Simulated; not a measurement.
**MgWSe2O (heterobilayer): the gap up the ladder of methods**

Aim: the gap of MgWSe2O (heterobilayer) at several levels of theory on one structure, with the time that each takes.

Program: an electronic-structure code. Level of theory: density functionals, hybrids and G0W0, plane waves, PAW. Results are calculated unless marked as measured.

### 1. Starting point

The cell holds 5 atoms: 1 W, 2 Se, 1 Mg and 1 O. Cell: a = 3.257 Å, b = 3.257 Å, c = 35.800 Å, α = 90.0°, β = 90.0°, γ = 120.0°. Regions: layer 1 (WSe2), 3 atoms (1 W and 2 Se); layer 2 (MgO-hc), 2 atoms (1 Mg and 1 O). Vacuum lies along c.

The structure was relaxed with PBEsol-D3(BJ). The runs that relaxed it are not among those shown. Spin-orbit coupling is left out unless a step names it. The default PAW set here is soft_2. Its files were made with PBE. The Coulomb interaction is cut off across the vacuum.

### 2. PBEsol on the 6×6×1 mesh

The cheap functional maps the bands first; the places of the edges decide which points the dearer methods must see.

This step: DFT, PBEsol, plane waves, PAW.

File input.yaml:

```yaml
crystal:
  lattice:
    - [3.2572298394, 0.0, 0.0]
    - [-1.6286149197, 2.8208437869, 0.0]
    - [0.0, 0.0, 35.8]
  atoms:
    - { symbol: W, position: [0.3333333333, 0.6666666667, 0.4584223047] }
    - { symbol: Se, position: [0.6666666667, 0.3333333333, 0.505050868] }
    - { symbol: Se, position: [0.6666666667, 0.3333333333, 0.4116829868] }
    - { symbol: Mg, position: [0.6666666667, 0.3333333333, 0.5875681297] }
    - { symbol: O, position: [0.3333333333, 0.6666666667, 0.5883170132] }
  periodic: [true, true, false]
kpoints:
  mp_grid: { grid: [6, 6, 1] }
  band_path:
    path:
      - [0, 0, 0]
      - [0.5, 0, 0]
      - [0.3333333333333, 0.3333333333333, 0]
      - [0, 0, 0]
    npoints: 10
hamiltonian:
  xc: pbesol
scf:
  occupations: { method: fermi_dirac, width: 0.02 }
  n_extra_bands: 5
output:
  eigenvalues: true
  write_density: true
  write_potential: true
  elf: true
  volumetric_format: npy
```

On the command line:

```sh
$ dft run input.yaml --threads 4 --pin off --max-ram 17510MiB --backend cpu --events-out ev --progress --plain --runs-dir out
```

Numbers of over 12 decimals in the logs are rounded to 6 here.

The program printed:

```text
scf.n_extra_bands = 5 over 31 filled bands (N_el = 62.0): the run solves 36 bands
Engine: dft, aarch64-unknown-linux-gnu
Pseudopotentials: kind: paw
Pseudopotential: W, paw, valence charge 14, recommended cutoff 420 eV (normal), W.paw
Pseudopotential: Se, paw, valence charge 16, recommended cutoff 420 eV (normal), Se.paw
Pseudopotential: Mg, paw, valence charge 10, recommended cutoff 420 eV (normal), Mg.paw
Pseudopotential: O, paw, valence charge 6, recommended cutoff 420 eV (normal), O.paw
Functional definition: PBEsol
  exchange = pbesol_x
  correlation = pbesol_c
Crystal: 5 atoms, lattice volume = 328.935 Å³
Basis set: ecut = 420 eV, 6563 PW (Γ)
Bands: 36, of which v1, the nominal top of the filled ones, is band 31 counted from 1 (30 counted from 0)
Symmetry: 6 space group operations
Space group: P3m1 (ITA 156), of the structure as read, at distance tolerance 6.9e-5 Å
k-points: 7 of 36 (time reversal used)
Non-local potential: W, projectors of the file, l = 0: 3, l = 1: 2, l = 2: 2, l = 3: 1
Non-local potential: Se, projectors of the file, l = 0: 2, l = 1: 2, l = 2: 3, l = 3: 1
Non-local potential: Mg, projectors of the file, l = 0: 3, l = 1: 2, l = 2: 1
Non-local potential: O, projectors of the file, l = 0: 2, l = 1: 2, l = 2: 1
PAW form: soft (Blöchl's): semilocal exchange-correlation on the pseudo side does not see the compensation charge
PAW frozen core: W, regenerated for the run's functional, and the local potential with it (the file was generated under x = pbe(κ = 0.804, μ = 0.219515), c = pbe(β = 0.066725))
PAW frozen core: Se, regenerated for the run's functional, and the local potential with it (the file was generated under x = pbe(κ = 0.804, μ = 0.219515), c = pbe(β = 0.066725))
PAW frozen core: Mg, regenerated for the run's functional, and the local potential with it (the file was generated under x = pbe(κ = 0.804, μ = 0.219515), c = pbe(β = 0.066725))
PAW frozen core: O, regenerated for the run's functional, and the local potential with it (the file was generated under x = pbe(κ = 0.804, μ = 0.219515), c = pbe(β = 0.066725))
PAW one-centre angular grid: W, 590 points (default); XC on 64 Gauss nodes
PAW one-centre angular grid: Se, 590 points (default); XC on 64 Gauss nodes
PAW one-centre angular grid: Mg, 110 points (default); XC on 64 Gauss nodes
PAW one-centre angular grid: O, 110 points (default); XC on 64 Gauss nodes
Initial density: superposition of atomic densities (neutral atoms: chi_scale 0, normalization atom), corrected by the library's trained network
Initial wavefunctions: pseudopotential atomic-orbital guess
Functional: x = pbesol(κ = 0.804, μ = 0.123457), c = pbesol(β = 0.046)
SCF iter   1: F=—  HF=-23581.563171 eV  |F-HF|=—  |Δ(HF+E_count)|=         —  Δρ=4.71e-3  dr2=1.03e-1  ethr=1.77e-3  ⟨swp⟩=16.6  Hψ=1569  notcnv=0
preconditioner: auto → Resta (q_TF=auto, 2.066 Å⁻¹)  ε∞=2.4  [insulator: Δε(μ)=1.733 eV  Ē_g=8.697 eV  σ=0.020 eV  W_gap=1.00  n_scr=22 (ndim 8)  ℏωp=10.4 eV  f_vac=0.725  D(μ)=0.00/eV (n_scr^D=0)  ε∞_Penn≈2.4  vacuum switching on, ρ_ref=5.5e-3 e/Å³]
SCF iter   2: F=—  HF=-23581.556528 eV  |F-HF|=—  |Δ(HF+E_count)|=   6.64e-3  Δρ=3.28e-3  dr2=1.27e-1  ethr=1.67e-4  ⟨swp⟩=4.3  Hψ=593  notcnv=0  defer=7
SCF iter   3: F=—  HF=-23581.544676 eV  |F-HF|=—  |Δ(HF+E_count)|=   1.19e-2  Δρ=1.15e-3  dr2=1.43e-2  ethr=1.67e-4  ⟨swp⟩=3.3  Hψ=373  notcnv=0  defer=7
SCF iter   4: F=—  HF=-23581.544593 eV  |F-HF|=—  |Δ(HF+E_count)|=   8.25e-5  Δρ=6.47e-4  dr2=2.29e-3  ethr=2.31e-5  ⟨swp⟩=2.9  Hψ=464  notcnv=0  defer=7
SCF iter   5: F=—  HF=-23581.545057 eV  |F-HF|=—  |Δ(HF+E_count)|=   4.64e-4  Δρ=3.27e-4  dr2=3.91e-4  ethr=3.70e-6  ⟨swp⟩=3.1  Hψ=441  notcnv=0  defer=7
SCF iter   6: F=—  HF=-23581.545164 eV  |F-HF|=—  |Δ(HF+E_count)|=   1.07e-4  Δρ=1.06e-4  dr2=3.50e-5  ethr=6.31e-7  ⟨swp⟩=3.0  Hψ=417  notcnv=0  defer=7
SCF iter   7: F=—  HF=-23581.545129 eV  |F-HF|=—  |Δ(HF+E_count)|=   3.49e-5  Δρ=2.92e-5  dr2=5.02e-6  ethr=5.64e-8  ⟨swp⟩=3.0  Hψ=480  notcnv=0  defer=7
SCF iter   8: F=—  HF=-23581.545130 eV  |F-HF|=—  |Δ(HF+E_count)|=   1.59e-6  Δρ=1.12e-5  dr2=5.11e-7  ethr=8.10e-9  ⟨swp⟩=2.9  Hψ=418  notcnv=0  defer=7
SCF iter   9: F=-23581.545131 eV  HF=-23581.545131 eV  |F-HF|=2.46e-8  |Δ(HF+E_count)|=   8.66e-7  Δρ=2.64e-6  dr2=3.58e-8  ethr=1.61e-10  ⟨swp⟩=15.1  Hψ=954  notcnv=0
SCF 1 converged in 9 iterations: F = -23581.545131 eV  dr2 = 3.58e-8
[...]
NSCF: frozen V_eff on 31 k-points
WARN: The output density's exchange-correlation potential varies sharply where the density is thin. Do not read a vacuum level from v_tot or v_xc, or from such a field of the output density. On a cell that repeats whose density bears no net charge and no dipole along the vacuum's axis use v_es (v_loc + v_h of the components); under efield.dipole_correction with no amplitude use v_es + v_field, which holds any externa [...]
SCF converged after 9 iterations
Free energy (F): -23581.545131 eV
Harris-Foulkes:  -23581.545131 eV  (|F-HF|=2.46e-8)
Internal energy: -23581.545131 eV  (E = F + TS)
E sigma→0 (E₀):  -23581.545131 eV
Fermi energy:    -4.389018 eV
--- Per-component energies (eV) ---
  E_band       = -2164.261166
  E_kinetic    = 943.849130
  E_local      = -242073.386155  (includes V_loc(G=0)·N_el)
  E_nonlocal   = -1036.814699
  E_hartree    = 120161.989210
  E_xc         = -576.037921
  E_vxc        = -568.937064  (∫ρ·V_xc dr)
  E_paw        = -12605.019954  (= ΣΔE_a)
  E_vpaw       = 247.045745  (= ΣTr[D̂ρ^β])
  E_aug_tail   = 0.001190  (compensation charges beyond the density's cutoff)
  E_ewald      = 111601.541224
  E_core_change = 2.332843  (= ΣΔE_core)
  E_smearing   = -0.000000  (= −TS)
  E_closure    = 0.000000  (closes the sum)
  Σ components = -23581.545131   (vs F -23581.545131, Δ=0.00e0)
--- Band table (eV; the first three rows and the last of 7) ---
  k-point 0: bands = [... 27 lower, -6.4030, -5.9968, -5.9968, -5.5036, -2.1493, -2.1493, -1.9596, -1.9596, ... 1 higher]
  k-point 1: bands = [... 27 lower, -6.6096, -6.1889, -6.0553, -5.6794, -3.0611, -2.5974, -2.4288, -1.5408, ... 1 higher]
  k-point 2: bands = [... 27 lower, -6.5634, -6.4016, -6.1520, -5.9671, -3.0341, -2.8240, -1.9047, -0.8598, ... 1 higher]
  k-point 6: bands = [... 27 lower, -7.4196, -7.1019, -5.7345, -5.2386, -3.5019, -2.4743, -1.6771, -0.1429, ... 1 higher]
```

Elapsed: 7 s, on 4 threads of Arm Neoverse V1, shared host; peak memory 0.71 GiB; 26 s of CPU time.

Numbers from this step:

```
filled bands                    : 31
gap                             : 1.724 eV
valence top at                  : K
conduction bottom at            : k = (0.167, 0.167, 0.000)
least direct gap                : 1.737 eV
cell height                     : 35.8 Å
thickness between outer atoms   : 6.323 Å
ionisation potential (top face) : 5.338 eV
electron affinity (top face)    : 3.614 eV
```

The gap is indirect, with the least direct gap 0.012 eV higher.

### 3. PBEsol+SOC on the 6×6×1 mesh

Spin-orbit coupling can split or shift the edges; a non-collinear run measures by how much.

This step: DFT, PBEsol with spin-orbit coupling, plane waves, PAW.

input.yaml, the sections that differ from step 2:

```yaml
kpoints:
  mp_grid: { grid: [6, 6, 1] }
  band_path:
    path:
      - [0.0, 0.0, 0.0]
      - [0.5, 0.0, 0.0]
      - [0.3333333333, 0.3333333333, 0.0]
      - [0.1666666667, 0.1666666667, 0.0]
    npoints: 1
scf:
  occupations: { method: fixed }
  n_extra_bands: 10
magnetization:
  noncollinear: true
  spin_orbit: true
output:
  eigenvalues: true
# crystal, hamiltonian: as in step 2
```

The program printed:

```text
[...]
non-collinear run that drives no moment, with spin-orbit: no starting moment large enough to seed its density (crystal.atoms[].spin), no starting occupations that ask for one, no magnetisation constraint and no magnetic field, so the semilocal B_xc is pinned to zero
Crystal: 5 atoms, lattice volume = 328.935 Å³
Basis set: ecut = 420 eV, 6563 PW (Γ)
Bands: 72, of which v1, the nominal top of the filled ones, is band 62 counted from 1 (61 counted from 0)
Symmetry: 6 space group operations + 6 with time reversal
[...]
k-points: 7 of 36 (time reversal used)
Projection manifold: j_resolved (fully-relativistic pseudo-atomic orbitals)
[...]
site 1: m = (+0.0000, +0.0000, +0.0000) μB, |m| = 0.0000 μB  (R = 1.04 Å)
  site 2: m = (+0.0000, +0.0000, +0.0000) μB, |m| = 0.0000 μB  (R = 1.04 Å)
  site 3: m = (+0.0000, +0.0000, +0.0000) μB, |m| = 0.0000 μB  (R = 0.78 Å)
  site 4: m = (+0.0000, +0.0000, +0.0000) μB, |m| = 0.0000 μB  (R = 0.78 Å)
Free energy (F): -23606.011501 eV
[...]
Internal energy: -23606.011501 eV  (E = F + TS)
E sigma→0 (E₀):  -23606.011501 eV
Fermi energy:    -4.998723 eV
[...]
--- Band table (eV; the first three rows and the last of 7) ---
  k-point 0: bands = [... 58 lower, -5.9841, -5.9841, -5.4374, -5.4374, -2.3208, -2.3208, -2.0496 (-2.0496°), -2.0496 (-2.0496°), ... 6 higher]
  k-point 1: bands = [... 58 lower, -6.0556, -6.0555, -5.6639, -5.6286, -3.0781, -3.0558, -2.5885, -2.5761, ... 6 higher]
  k-point 2: bands = [... 58 lower, -6.1497, -6.1476, -5.9681, -5.9466, -3.1039, -3.0868, -2.7655, -2.7636, ... 6 higher]
  k-point 6: bands = [... 58 lower, -5.7365, -5.7332, -5.4478, -4.9987, -3.5514, -3.5046, -2.4458, -2.4452, ... 6 higher]
  ° read free of the cell's end (the report's vacuum.weakly_bound_levels)
[key lines of the parts left out:]
SCF converged after 11 iterations
Magnetization: |M| = 0.0000 μB,  M = (+0.0000, +0.0000, +0.0000) μB
```

Wall time 25 s (4 threads); peak memory 2 GiB; 98 s of CPU time.

This step gave:

| Property | Result |
| --- | --- |
| gap | 1.390 eV |
| valence top at | K |
| conduction bottom at | k = (0.167, 0.167, 0.000) |
| least direct gap | 1.447 eV |
| cell height | 35.8 Å |
| thickness between outer atoms | 6.323 Å |
| ionisation potential (top face) | 5.100 eV |
| electron affinity (top face) | 3.709 eV |

The gap stands −0.33 eV against PBEsol.

### 4. HSE06 on the 6×6×1 mesh

HSE06 mixes in a quarter of exact exchange at short range. Exchange couples all pairs of k points, which makes a full band path dear, so levels are read on the mesh and at chosen points.

This step: DFT, HSE06, plane waves, PAW.

input.yaml: that of step 3 with these lines changed.

```diff
@@ -22,9 +22,6 @@
 hamiltonian:
-  xc: pbesol
+  xc: hse06
 scf:
   occupations: { method: fixed }
-  n_extra_bands: 10
-magnetization:
-  noncollinear: true
-  spin_orbit: true
+  n_extra_bands: 5
 output:
```

The program printed:

```text
[...]
davidson cushion auto → on  (no smearing: the cushion is to keep the highest requested band from converging to the state above it; pin scf.eigensolver.cushion to override)
Crystal: 5 atoms, lattice volume = 328.935 Å³
Basis set: ecut = 420 eV, 6563 PW (Γ)
Bands: 36, of which v1, the nominal top of the filled ones, is band 31 counted from 1 (30 counted from 0)
[... 1 set-up line as in the run before ...]
[...]
k-points: 7 of 36 (time reversal used)
[...]
k-point 0: bands = [... 27 lower, -6.9944, -6.8965, -6.8965, -5.9935, -1.8942, -1.8942, -1.7144, -1.7144, ... 1 higher]
  k-point 1: bands = [... 27 lower, -7.4786, -6.9663, -6.8852, -6.2457, -2.8683, -2.3146, -2.2321, -1.2120, ... 1 higher]
  k-point 2: bands = [... 27 lower, -7.1800, -7.1377, -6.9970, -6.7684, -2.8474, -2.6368, -1.5552, -0.4467, ... 1 higher]
  k-point 6: bands = [... 27 lower, -8.3848, -8.0092, -6.5683, -5.6483, -3.4231, -2.1756, -1.3367, 0.4120, ... 1 higher]
  the weakly bound empty levels are not read free of the cell's end (exact_exchange)
[key lines of the parts left out:]
Free energy (F): -23821.929391 eV
Fermi energy:    -5.648317 eV
```

The job ended after 1.9 min (4 threads; peak memory 5 GiB; 7.1 min of CPU time).

This step gave:

| Quantity | Value |
| --- | --- |
| gap | 2.225 eV |
| valence top at | K |
| conduction bottom at | K |
| least direct gap | 2.225 eV |
| ionisation potential (top face) | 5.847 eV |
| electron affinity (top face) | 3.622 eV |

The gap stands +0.50 eV against PBEsol, and the conduction bottom moves to (0.333, 0.333, 0.000).

### 5. G0W0@PBEsol, 6×6×1 mesh, 485 empty bands, screening to 75 eV

Now the one-shot GW correction: screening in the RPA, then the self-energy of the levels asked for.

This step: G0W0 on PBEsol, plane waves, PAW.

input.yaml: that of step 4 with these lines changed.

```diff
@@ -14,15 +14,12 @@
   mp_grid: { grid: [6, 6, 1] }
-  band_path:
-    path:
-      - [0.0, 0.0, 0.0]
-      - [0.5, 0.0, 0.0]
-      - [0.3333333333, 0.3333333333, 0.0]
-      - [0.1666666667, 0.1666666667, 0.0]
-    npoints: 1
 hamiltonian:
-  xc: hse06
+  xc: pbesol
 scf:
   occupations: { method: fixed }
-  n_extra_bands: 5
-output:
-  eigenvalues: true
+  convergence: { dr2_threshold: 1.0e-10 }
+gw:
+  n_empty_bands: 485
+  ecut_chi: 75.0
+  qp_bands: [v2, c2]
+  qp_kpoints: band_edges
+  screening: { model: contour_deformation }
```

The program printed:

```text
[...]
Crystal: 5 atoms, lattice volume = 328.935 Å³
Basis set: ecut = 420 eV, 6563 PW (Γ)
Bands: 38, of which v1, the nominal top of the filled ones, is band 31 counted from 1 (30 counted from 0)
[... 1 set-up line as in the run before ...]
[...]
k-points: 7 of 36 (time reversal used)
[...]
1    33     -2.5974   -13.7613    -3.8770   -18.3266  0.7474    -1.8949    -1.9091  root
[...]
6    30     -5.7346   -23.8522     4.7116   -18.3332  0.6738    -6.5801    -6.5420  root
     6    31     -5.2387   -18.5107     0.4619   -17.9591  0.7378    -5.3285    -5.3283  root
     6    32     -3.5020   -15.5949    -3.6511   -19.9086  0.7342    -2.8274    -2.8393  root
     6    33     -2.4743   -12.4831    -3.9802   -17.0797  0.7448    -1.8463    -1.8580  root
[key lines of the parts left out:]
SCF converged after 14 iterations
Free energy (F): -23581.545131 eV
Fermi energy:    -5.238676 eV
```

Elapsed: 6.2 min, on 4 threads; peak memory 5.3 GiB.

Numbers from this step:

```
bands summed                                 : 516
plane waves in the screening matrix          : 459
G0W0 gap on the mesh                         : 2.352 eV
k of the valence top                         : 0.3333, 0.3333, 0
k of the conduction bottom                   : 0.1667, 0.1667, 0
starting gap on the mesh                     : 1.724 eV
least direct G0W0 gap on the computed points : 2.489 eV
```

The gap on the mesh goes from 1.72 eV to 2.35 eV, a correction of +0.63 eV. Between the two edge states, bare exchange in place of the xc potential would open the gap by 4.42 eV, and correlation takes back 3.79 eV.

### 6. The ladder

Times are wall times on 4 threads of Arm Neoverse V1, shared host, good to a factor of about two. G0W0 rows are gaps on the mesh, lowered by the amount that the mesh misses the start's edges, a rough step that assumes the same correction there, and left as they are where G0W0 moved an edge. Each GW time includes its own self-consistent start, and the row with a band path holds that path's cost.

| level | mesh | empty bands, cutoff | gap (eV) | least direct gap (eV) | time |
| --- | --- | --- | --- | --- | --- |
| PBEsol | 6×6×1 | - | 1.72 | 1.74 | 7 s |
| PBEsol+SOC | 6×6×1 | - | 1.39 | 1.45 | 25 s |
| HSE06 | 6×6×1 | - | 2.23 | 2.23 | 1.9 min |
| G0W0@PBEsol | 6×6×1 | 485, 75 eV | 2.35 | - | 6.2 min |

### 7. What came out

```yaml
pbesol: 1.72 eV
pbesol_soc: 1.39 eV
hse06: 2.23 eV
g0w0_pbesol: 2.35 eV (516 bands)
how_g0w0_is_read: gap on the mesh, lowered by the amount that the mesh misses the start's edges, a rough step that assumes the same correction there
known_limits: not at the basis limit; coarse mesh for a sheet; no spin-orbit coupling
```

In words: The lowest rung within 0.25 eV of G0W0@PBEsol is HSE06 (2.23 eV). Of the functionals, HSE06 lies nearest G0W0@PBEsol (−0.13 eV), at 0.30 times its time. Spin-orbit coupling changes the PBEsol gap by −0.33 eV; only rows marked SOC hold it. Bands and cutoff are finite, so the gap is not at the basis limit. The miss can reach some tenths of an eV and take either sign; the mesh is an error of its own. The mesh in the plane is coarse for a sheet; gap and any exciton binding can still move on denser ones.

[Paths, hosts, dates, memory and timing lines, banners, echoed tables and standing remarks are left out of the program output.]

[Logs are printed without paths, hosts, clocks, repeated set-up lines and the standing remarks that a program may print on its own settings, such as how far it seeks lower states.]

[Runs of the session that timed out or met a known fault of the program may be left out.]

[Cells called generated may have been cut or substituted from an entry of the Crystallography Open Database or the Materials Project.]

[Hosts, paths, dates, database ids (printed as entryN), source tags and the programs' standing remarks are cut or masked in the printed files.]
